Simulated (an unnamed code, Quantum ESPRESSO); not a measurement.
# 2H-MoSTe, 1 layer in a field-effect set-up, part 2 of 8

Aim: where the induced charge goes and how the bands change when 2H-MoSTe, 1 layer is doped by a gate.

Quantum ESPRESSO 7.5; plane-wave DFT, PBE, GBRV ultrasoft pseudopotentials; geometry by the unnamed code with PAW datasets.

So far: The starting structure; Relaxation with the unnamed code.

## 3. Self-consistent run: neutral sheet, no gate

The neutral sheet is the reference for densities and bands.

Level of this step: plane-wave DFT, PBE, GBRV ultrasoft pseudopotentials (Quantum ESPRESSO 7.5).

g0.in

```
&control
  prefix = 'g0'
  outdir = './out'
  pseudo_dir = './pseudo'
  calculation = 'scf'
  tprnfor = .true.
  tefield = .true.
  dipfield = .true.
/
&system
  ibrav = 0
  nat = 3
  ntyp = 3
  ecutwfc = 40
  ecutrho = 200
  occupations = 'smearing'
  smearing = 'fd'
  degauss = 0.004
  edir = 3
  emaxpos = 0.215457
  eopreg = 0.01
  eamp = 0.0
  nbnd = 19
/
&electrons
  conv_thr = 1e-07
  mixing_beta = 0.4
  electron_maxstep = 120
  mixing_mode = 'local-TF'
/
ATOMIC_SPECIES
  Te  127.6000  te_pbe_v1.uspp.F.UPF
  Mo  95.9500  mo_pbe_v1.uspp.F.UPF
  S   32.0600  s_pbe_v1.4.uspp.F.UPF
CELL_PARAMETERS angstrom
  3.36715986500733 -0.00000000000000 0.00000000000000
  -1.68357993250367 2.91604598169973 -0.00000000000000
  0.00000000000000 -0.00000000000000 25.49935155430000
ATOMIC_POSITIONS crystal
  Te  0.333333333333 0.666666666667 0.434213421225
  Mo  0.000000000000 -0.000000000000 0.508879121820
  S   0.333333333333 0.666666666667 0.566600591655
K_POINTS automatic
  12 12 1 0 0 0
```

Command:

```sh
OMP_NUM_THREADS=1 mpirun -n 4 pw.x -nk 4 -in g0.in > g0.out
```

The program printed:

```text
Program PWSCF v.7.5 starts
[citation notice left out]

     Parallel version (MPI & OpenMP), running on       4 processor cores
     Number of MPI processes:                 4
     Threads/MPI process:                     1

     MPI processes distributed on     1 nodes
[...]
Current dimensions of program PWSCF are:
     Max number of different atomic species (ntypx) = 10
     Max number of k-points (npk) =  40000
     Max angular momentum in pseudopotentials (lmaxx) =  4
     Presently no symmetry can be used with electric field

     K-points division:     npool     =       4
     Subspace diagonalization in iterative solution of the eigenvalue problem:
     a serial algorithm will be used

     G-vector sticks info
     --------------------
     sticks:   dense  smooth     PW     G-vecs:    dense   smooth      PW
     Sum         559     439    151                80803    57657   11231

     Using Slab Decomposition

     bravais-lattice index     =            0
     lattice parameter (alat)  =       6.3630  a.u.
     unit-cell volume          =    1689.5998 (a.u.)^3
     number of atoms/cell      =            3
     number of atomic types    =            3
     number of electrons       =        26.00
     number of Kohn-Sham states=           19
     kinetic-energy cutoff     =      40.0000  Ry
     charge density cutoff     =     200.0000  Ry
     scf convergence threshold =      1.0E-07
     mixing beta               =       0.4000
     number of iterations used =            8  local-TF  mixing
     Exchange-correlation=  SLA  PW   PBX  PBC
                           (   1   4   3   4   0   0   0)

     celldm(1)=   6.363010  celldm(2)=   0.000000  celldm(3)=   0.000000
     celldm(4)=   0.000000  celldm(5)=   0.000000  celldm(6)=   0.000000

     crystal axes: (cart. coord. in units of alat)
               a(1) = (   1.000000  -0.000000   0.000000 )
               a(2) = (  -0.500000   0.866025  -0.000000 )
               a(3) = (   0.000000  -0.000000   7.572955 )

     reciprocal axes: (cart. coord. in units 2 pi/alat)
               b(1) = (  1.000000  0.577350  0.000000 )
               b(2) = (  0.000000  1.154701  0.000000 )
               b(3) = (  0.000000  0.000000  0.132049 )

     PseudoPot. # 1 for Te read from file:
     ./pseudo/te_pbe_v1.uspp.F.UPF
     Pseudo is Ultrasoft + core correction, Zval =  6.0
     Generated by new atomic code, or converted to UPF format
     Using radial grid of  891 points,  5 beta functions with:
                l(1) =   0
                l(2) =   0
                l(3) =   1
                l(4) =   1
                l(5) =   2
     Q(r) pseudized with  6 coefficients,  rinner =    1.800   1.800   1.800
                                                       1.800   1.800

     PseudoPot. # 2 for Mo read from file:
     ./pseudo/mo_pbe_v1.uspp.F.UPF
     Pseudo is Ultrasoft + core correction, Zval = 14.0
     Generated by new atomic code, or converted to UPF format
     Using radial grid of  889 points,  6 beta functions with:
                l(1) =   0
                l(2) =   0
                l(3) =   1
                l(4) =   1
                l(5) =   2
                l(6) =   2
     Q(r) pseudized with  6 coefficients,  rinner =    1.000   1.000   1.000
                                                       1.000   1.000

     PseudoPot. # 3 for S  read from file:
     ./pseudo/s_pbe_v1.4.uspp.F.UPF
     Pseudo is Ultrasoft + core correction, Zval =  6.0
     Generated by new atomic code, or converted to UPF format
     Using radial grid of  907 points,  6 beta functions with:
                l(1) =   0
                l(2) =   0
                l(3) =   1
                l(4) =   1
                l(5) =   2
                l(6) =   2
     Q(r) pseudized with  8 coefficients,  rinner =    1.300   1.300   1.300
                                                       1.300   1.300

     atomic species   valence    mass     pseudopotential
     Te                6.00   127.60000     Te( 1.00)
     Mo               14.00    95.95000     Mo( 1.00)
     S                 6.00    32.06000     S ( 1.00)

     No symmetry found

   Cartesian axes

     site n.     atom                  positions (alat units)
         1        Te     tau(   1) = (  -0.0000000   0.5773503   3.2882789  )
         2        Mo     tau(   2) = (   0.0000000  -0.0000000   3.8537189  )
         3        S      tau(   3) = (  -0.0000000   0.5773503   4.2908410  )

     number of k points=    74  Fermi-Dirac smearing, width (Ry)=  0.0040
                       cart. coord. in units 2pi/alat
        k(    1) = (   0.0000000   0.0000000   0.0000000), wk =   0.0138889
        k(    2) = (   0.0000000   0.0962250   0.0000000), wk =   0.0277778
        k(    3) = (   0.0000000   0.1924501   0.0000000), wk =   0.0277778
        k(    4) = (   0.0000000   0.2886751   0.0000000), wk =   0.0277778
        k(    5) = (   0.0000000   0.3849002   0.0000000), wk =   0.0277778
        k(    6) = (   0.0000000   0.4811252   0.0000000), wk =   0.0277778
        k(    7) = (   0.0000000  -0.5773503   0.0000000), wk =   0.0138889
        k(    8) = (   0.0833333   0.0481125   0.0000000), wk =   0.0277778
        k(    9) = (   0.0833333   0.1443376   0.0000000), wk =   0.0277778
        k(   10) = (   0.0833333   0.2405626   0.0000000), wk =   0.0277778
[...]
k(   74) = (  -0.5000000  -0.8660254   0.0000000), wk =   0.0138889

     Dense  grid:    80803 G-vectors     FFT dimensions: (  30,  30, 225)

     Smooth grid:    57657 G-vectors     FFT dimensions: (  25,  25, 200)

     Initial potential from superposition of free atoms

     starting charge      25.9987, renormalised to      26.0000

     negative rho (up, down):  3.606E-03 0.000E+00

     Adding external electric field

     Computed dipole along edir(3) :
        Dipole               -0.0004 Ry au,         -0.0011 Debye
        Dipole field         -0.0000 Ry au,

        Potential amp.        0.0003 Ry
        Total length         47.7049 bohr

     Starting wfcs are   21 randomized atomic wfcs

     Self-consistent Calculation

     iteration #  1     ecut=    40.00 Ry     beta= 0.40
     Davidson diagonalization with overlap
     ethr =  1.00E-02,  avg # of iterations =  4.7

[...]
Dipole               -0.1823 Ry au,         -0.4634 Debye
[...]
total energy              =    -190.04409391 Ry
     estimated scf accuracy    <       0.00096958 Ry

     iteration # 11     ecut=    40.00 Ry     beta= 0.40
[...]
negative rho (up, down):  4.365E-03 0.000E+00

[...]
Dipole               -0.1871 Ry au,         -0.4755 Debye
[...]
total energy              =    -190.04418751 Ry
     estimated scf accuracy    <       0.00025580 Ry

     iteration # 12     ecut=    40.00 Ry     beta= 0.40
[...]
negative rho (up, down):  4.752E-03 0.000E+00

[...]
Dipole               -0.1634 Ry au,         -0.4153 Debye
[...]
total energy              =    -190.04414434 Ry
     estimated scf accuracy    <       0.00018792 Ry

     iteration # 13     ecut=    40.00 Ry     beta= 0.40
[...]
negative rho (up, down):  4.574E-03 0.000E+00

[...]
Dipole               -0.1660 Ry au,         -0.4219 Debye
[...]
total energy              =    -190.04414201 Ry
     estimated scf accuracy    <       0.00006717 Ry

     iteration # 14     ecut=    40.00 Ry     beta= 0.40
[...]
negative rho (up, down):  4.120E-03 0.000E+00

[...]
Dipole               -0.1613 Ry au,         -0.4100 Debye
[...]
total energy              =    -190.04412213 Ry
     estimated scf accuracy    <       0.00002632 Ry

     iteration # 15     ecut=    40.00 Ry     beta= 0.40
[...]
negative rho (up, down):  4.048E-03 0.000E+00

[...]
Dipole               -0.1578 Ry au,         -0.4011 Debye
[...]
total energy              =    -190.04412204 Ry
     estimated scf accuracy    <       0.00003669 Ry

     iteration # 16     ecut=    40.00 Ry     beta= 0.40
[...]
negative rho (up, down):  3.898E-03 0.000E+00

[...]
Dipole               -0.1537 Ry au,         -0.3908 Debye
[...]
total energy              =    -190.04412654 Ry
     estimated scf accuracy    <       0.00000558 Ry

     iteration # 17     ecut=    40.00 Ry     beta= 0.40
[...]
negative rho (up, down):  3.733E-03 0.000E+00

[...]
Dipole               -0.1527 Ry au,         -0.3881 Debye
[...]
total energy              =    -190.04412566 Ry
     estimated scf accuracy    <       0.00000311 Ry

     iteration # 18     ecut=    40.00 Ry     beta= 0.40
[...]
negative rho (up, down):  3.639E-03 0.000E+00

[...]
Dipole               -0.1524 Ry au,         -0.3873 Debye
[...]
total energy              =    -190.04412511 Ry
     estimated scf accuracy    <       0.00000208 Ry

     iteration # 19     ecut=    40.00 Ry     beta= 0.40
[...]
negative rho (up, down):  3.613E-03 0.000E+00

[...]
Dipole               -0.1529 Ry au,         -0.3886 Debye
[...]
total energy              =    -190.04412514 Ry
     estimated scf accuracy    <       0.00000111 Ry

     iteration # 20     ecut=    40.00 Ry     beta= 0.40
[...]
negative rho (up, down):  3.611E-03 0.000E+00

[...]
Dipole               -0.1532 Ry au,         -0.3895 Debye
[...]
total energy              =    -190.04412523 Ry
     estimated scf accuracy    <       0.00000015 Ry

     iteration # 21     ecut=    40.00 Ry     beta= 0.40
[...]
negative rho (up, down):  3.638E-03 0.000E+00

[...]
Dipole               -0.1530 Ry au,         -0.3889 Debye
[...]
End of self-consistent calculation

          k = 0.0000 0.0000 0.0000 (  7165 PWs)   bands (ev):

   -62.5418 -36.6864 -36.5269 -36.5269 -15.1444 -14.0921  -6.9753  -4.2606
    -4.2606  -4.0123  -2.5269  -2.5269  -1.4614   0.9808   0.9808   1.9811
     1.9811   2.1855   3.5627

          k = 0.0000 0.0962 0.0000 (  7261 PWs)   bands (ev):

   -62.5407 -36.6837 -36.5410 -36.5302 -15.0512 -14.0301  -6.8695  -4.5624
    -4.2195  -3.8979  -2.6769  -2.6138  -1.4972   0.8460   1.0356   1.3632
     1.8517   2.3446   3.6986

          k = 0.0000 0.1925 0.0000 (  7275 PWs)   bands (ev):

   -62.5375 -36.6761 -36.5793 -36.5391 -14.7912 -13.8424  -6.5857  -5.0474
    -4.1559  -4.0146  -3.0396  -2.7495  -1.7211   0.3162   0.8548   0.9388
     1.7767   2.7109   4.0653

          k = 0.0000 0.2887 0.0000 (  7271 PWs)   bands (ev):

   -62.5331 -36.6659 -36.6311 -36.5513 -14.4316 -13.5187  -6.2933  -5.4851
    -4.6607  -4.2060  -3.3443  -2.7074  -2.1408  -0.1762   0.5771   1.0641
     1.9426   3.2818   4.6373

          k = 0.0000 0.3849 0.0000 (  7223 PWs)   bands (ev):

   -62.5287 -36.6828 -36.6553 -36.5634 -14.0862 -13.0558  -6.5069  -5.7712
    -5.3055  -4.3686  -3.5034  -2.4810  -2.4203  -0.1795   0.2632   1.3955
     2.0921   3.9724   4.7014

          k = 0.0000 0.4811 0.0000 (  7193 PWs)   bands (ev):

   -62.5255 -36.7200 -36.6478 -36.5722 -13.8513 -12.5613  -7.1736  -6.2045
    -5.3042  -4.5167  -3.5536  -2.3768  -2.2604   0.0352   0.1070   1.5725
     2.1602   3.5819   4.6435

[...]
the Fermi energy is    -0.9687 ev

!    total energy              =    -190.04412524 Ry
     estimated scf accuracy    <       0.00000003 Ry
     smearing contrib. (-TS)   =      -0.00000067 Ry
     internal energy E=F+TS    =    -190.04412457 Ry

     The total energy is F=E-TS. E is the sum of the following terms:
     one-electron contribution =   -1376.45161517 Ry
     hartree contribution      =     688.05878632 Ry
     xc contribution           =     -42.28228490 Ry
     ewald contribution        =     540.63081510 Ry
     electric field correction =       0.00017408 Ry

     convergence has been achieved in  21 iterations

     negative rho (up, down):  3.638E-03 0.000E+00

     Forces acting on atoms (cartesian axes, Ry/au):

     atom    1 type  1   force =    -0.00000003   -0.00000004   -0.00575161
     atom    2 type  2   force =     0.00000016    0.00000019    0.00605542
     atom    3 type  3   force =    -0.00000014   -0.00000014   -0.00030381

     Total force =     0.008357     Total SCF correction =     0.000145

[...]
=------------------------------------------------------------------------------=
   JOB DONE.
=------------------------------------------------------------------------------=
[key lines of the parts left out:]
Dipole field         -0.0011 Ry au,
```

Numbers from this step:

| Property | Result |
| --- | --- |
| free energy | -2585.6820 eV |
| Fermi energy | -0.9687 eV |
| dipole along the normal | -0.08097 e·Å |
| valence top, on the run's zero | -1.461 eV |
| conduction bottom, on the run's zero | -0.4623 eV |
| gap by band count | 0.9990 eV |

The run needed 21 iterations to bring the estimated error under 1e-07 Ry.

## 4. Valence density

The density shows how far the electrons spill into the vacuum.

g0.rho.in

```
&inputpp
  prefix = 'g0'
  outdir = './out'
  filplot = 'g0.rho.dat'
  plot_num = 0
/
```

Command:

```sh
OMP_NUM_THREADS=1 mpirun -n 4 pp.x -in g0.rho.in > g0.rho.out
```

The program printed:

```text
[banner, memory and clock lines left out]
Program POST-PROC v.7.5 starts

          URL

     ./out/g0.save/

     IMPORTANT: XC functional enforced from input :
     Exchange-correlation= PBE
                           (   1   4   3   4   0   0   0)
     Any further DFT definition will be discarded
     Please, verify this is what you really want

     negative rho (up, down):  3.638E-03 0.000E+00

     Adding external electric field

     Computed dipole along edir(3) :
        Dipole               -0.1530 Ry au,         -0.3889 Debye
        Dipole field         -0.0011 Ry au,

        Potential amp.        0.1086 Ry
        Total length         47.7049 bohr

     Calling punch_plot, plot_num =   0
     Writing data to file  g0.rho.dat
     Message from routine chdens:
     namelist plot not found or invalid, exiting
```

Numbers from this step:

```
electrons by integration : 26.00 e
```

Mean over planes. Valence density, planar mean against z:

```
z (Å)  valence density, planar mean (e/Å³)
  7.0                               3.9e-5
  7.5                               1.5e-4
  8.0                               5.8e-4
  8.5                              0.00233
  9.0                              0.00968
  9.5                               0.0389
 10.0                                0.134
 10.5                                0.251
 11.0                                0.278
 11.5                                0.311
 12.0                                0.345
 12.5                                0.791
 13.0                                 1.08
 13.5                                0.775
 14.0                                0.468
 14.5                                0.402
 15.0                                0.294
 15.5                               0.0917
 16.0                               0.0192
 16.5                              0.00393
 17.0                               8.3e-4
 17.5                               1.9e-4
 18.0                               4.5e-5
```

Valence density in the ca plane at fractional y = 0.667, with atoms of Te and S within 0.2 Å of it. It is the smooth field of the valence electrons, not physical close to the nuclei.

Ten even steps from '0' (0.0 e/Å³) to '9' (1.0 e/Å³), each cell a mean:
```
00000000000000000012222355321100000000000000
00000000000000000011122355321100000000000000
00000000000000000122332334333210000000000000
00000000000000001344443222357642000000000000
00000000000000002432244222599894100000000000
00000000000000013522234212697896100000000000
00000000000000012432234222597796100000000000
00000000000000001343344222479863100000000000
00000000000000001233433233344421000000000000
```
Columns run along c (16.0 Å, from fractional 0.16 to 0.79 of the cell), rows up along a (3.4 Å). Atoms in or near the plane, at fractional coordinates: Te at (0.43, 0.33), S at (0.57, 0.33).

## 5. Electrostatic potential

The neutral sheet's potential is written as the reference.

g0.pot.in

```
&inputpp
  prefix = 'g0'
  outdir = './out'
  filplot = 'g0.pot.dat'
  plot_num = 11
/
```

Command:

```sh
OMP_NUM_THREADS=1 mpirun -n 4 pp.x -in g0.pot.in > g0.pot.out
```

(Continued in part 3 of 8.)

[Logs are printed without paths, hosts, clocks, repeated set-up lines and the standing remarks that a program may print on its own settings, such as how far it seeks lower states.]

[Hosts, paths, dates, database ids (printed as entryN), source tags and the programs' standing remarks are cut or masked in the printed files.]

[Maps of the electrostatic potential energy from the unnamed code leave out the sawtooth potential of an applied field or a dipole correction, so their vacuum need not be flat; planar profiles and work functions include it.]
